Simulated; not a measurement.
# Simulated STM of Cl-SnSn-Cl chair, 3 layers, AB

Wanted: filled- and empty-state images of Cl-SnSn-Cl chair, 3 layers, AB.

Program: an electronic-structure code. Level of theory: plane-wave DFT, PBE-D3(BJ), built-in PAW, in the first sound run; inputs show where later runs differ. Results are calculated unless marked as measured.

**1. Set-up**

The cell holds 12 atoms: 6 Cl and 6 Sn. Its edges and angles: a = 4.587 Å, b = 4.587 Å, c = 77.840 Å, α = 90.0°, β = 90.0°, γ = 120.0°. Vacuum lies along c.

**2. Relaxation**

The starting cell is a guess, so the in-plane lattice and the atoms are relaxed first, with the slab cut off from its images along the normal.

input.yaml reads:

```yaml
crystal:
  lattice:
    - [4.587, 0.0, 0.0]
    - [-2.2935, 3.9724585272, 0.0]
    - [0.0, 0.0, 77.8399999985]
  atoms:
    - { symbol: Cl, position: [0.6666666667, 0.3333333333, 0.3494347379] }
    - { symbol: Sn, position: [0.6666666667, 0.3333333333, 0.3803956834] }
    - { symbol: Sn, position: [0.3333333333, 0.6666666667, 0.3923004454] }
    - { symbol: Cl, position: [0.3333333333, 0.6666666667, 0.4232613909] }
    - { symbol: Cl, position: [0.0, 0.0, 0.4630866735] }
    - { symbol: Sn, position: [0.0, 0.0, 0.494047619] }
    - { symbol: Sn, position: [0.6666666667, 0.3333333333, 0.505952381] }
    - { symbol: Cl, position: [0.6666666667, 0.3333333333, 0.5369133265] }
    - { symbol: Cl, position: [0.6666666667, 0.3333333333, 0.5767386091] }
    - { symbol: Sn, position: [0.6666666667, 0.3333333333, 0.6076995546] }
    - { symbol: Sn, position: [0.3333333333, 0.6666666667, 0.6196043166] }
    - { symbol: Cl, position: [0.3333333333, 0.6666666667, 0.6505652621] }
  periodic: [true, true, false]
kpoints:
  mp_grid: { grid: [7, 7, 1] }
hamiltonian:
  xc: pbe
  dispersion: d3bj
scf:
  occupations: { method: fermi_dirac, width: 0.05 }
  convergence: { dr2_threshold: 1.0e-09 }
relax:
  f_tol: 0.015
  max_steps: 90
  cell: {}
output:
  write_potential: true
  write_density: true
  volumetric_format: npy
```

The run is started by

```
dft run input.yaml --threads 4 --pin off --max-ram 6144MiB --backend cpu --events-out ev --progress --plain --runs-dir out
```

Planned after this: band densities for the images; the same run with other settings. Settings of the main run: cutoff 420 eV, 18×18×1 k-mesh, Fermi-Dirac occupations, smearing width 0.05 eV, surface Cl-SnSn-Cl chair, 3 layers, AB, biases (-1, -1.5, -2.5, 1, 1.5, 2.5) V, heights (3, 5) Å.

Q: Predict the filled states, sample bias -2.5 V, setpoint the mean density at 5 Å.

The bright spots lie over a point to the side of Cl or, by bias and height, over a site between the upper atoms or, by bias and height, over Cl in the filled states and over Cl in the empty states, with corrugations from 0.13 to 1.5 Å. Between 3 and 5 Å the density falls as exp(−2κz) with κ from 1.10 to 1.63 Å⁻¹, so the current drops by a factor of 9.1 to 26 per ångström. The Tersoff-Hamann model takes an s-wave tip and leaves out forces between tip and sample.

* work function: 6.34 eV
* filled states, sample bias -1 V, setpoint the mean density at 3 Å: corrugation 1.5 Å, highest 1.1 Å off the nearest upper atom (Cl)
* filled states, sample bias -1 V, setpoint the mean density at 5 Å: corrugation 0.31 Å, highest 1.4 Å off the nearest upper atom (Cl)
* filled states, sample bias -1.5 V, setpoint the mean density at 3 Å: corrugation 1.2 Å, highest 1.2 Å off the nearest upper atom (Cl)
* filled states, sample bias -1.5 V, setpoint the mean density at 5 Å: corrugation 0.33 Å, highest 2.8 Å off the nearest upper atom (Cl)
* filled states, sample bias -2.5 V, setpoint the mean density at 3 Å: corrugation 0.45 Å, highest over Cl
* filled states, sample bias -2.5 V, setpoint the mean density at 5 Å: corrugation 0.13 Å, highest over Cl
* empty states, sample bias +1 V, setpoint the mean density at 5 Å: corrugation 0.50 Å, highest over Cl
* empty states, sample bias +1.5 V, setpoint the mean density at 3 Å: corrugation 1.1 Å, highest over Cl
* empty states, sample bias +1.5 V, setpoint the mean density at 5 Å: corrugation 0.62 Å, highest over Cl
* empty states, sample bias +2.5 V, setpoint the mean density at 3 Å: corrugation 0.88 Å, highest over Cl
* empty states, sample bias +2.5 V, setpoint the mean density at 5 Å: corrugation 0.27 Å, highest over Cl

Spin-orbit coupling is left out, which matters for the bands of elements this heavy.

Wall times in the study that this comes from, which may hold more runs than are used here (PBE-D3(BJ), SnCl, 12 atoms), all on 4 threads of Arm Neoverse V1, shared host:

| run | k-mesh | cutoff | wall time |
| --- | --- | --- | --- |
| cell relaxation | 7×7×1 | 420 eV | 6.9 min |
| SCF and DOS | 18×18×1 | 420 eV | 2.2 min |
| SCF (altered settings) | 4×4×1 | 420 eV | 13 s |
| SCF (ended with an error) | 27×27×1 | – | 1.6 s |

[Logs are printed without paths, hosts, clocks, repeated set-up lines and the standing remarks that a program may print on its own settings, such as how far it seeks lower states.]

[Hosts, paths, dates, database ids (printed as entryN), source tags and the programs' standing remarks are cut or masked in the printed files.]
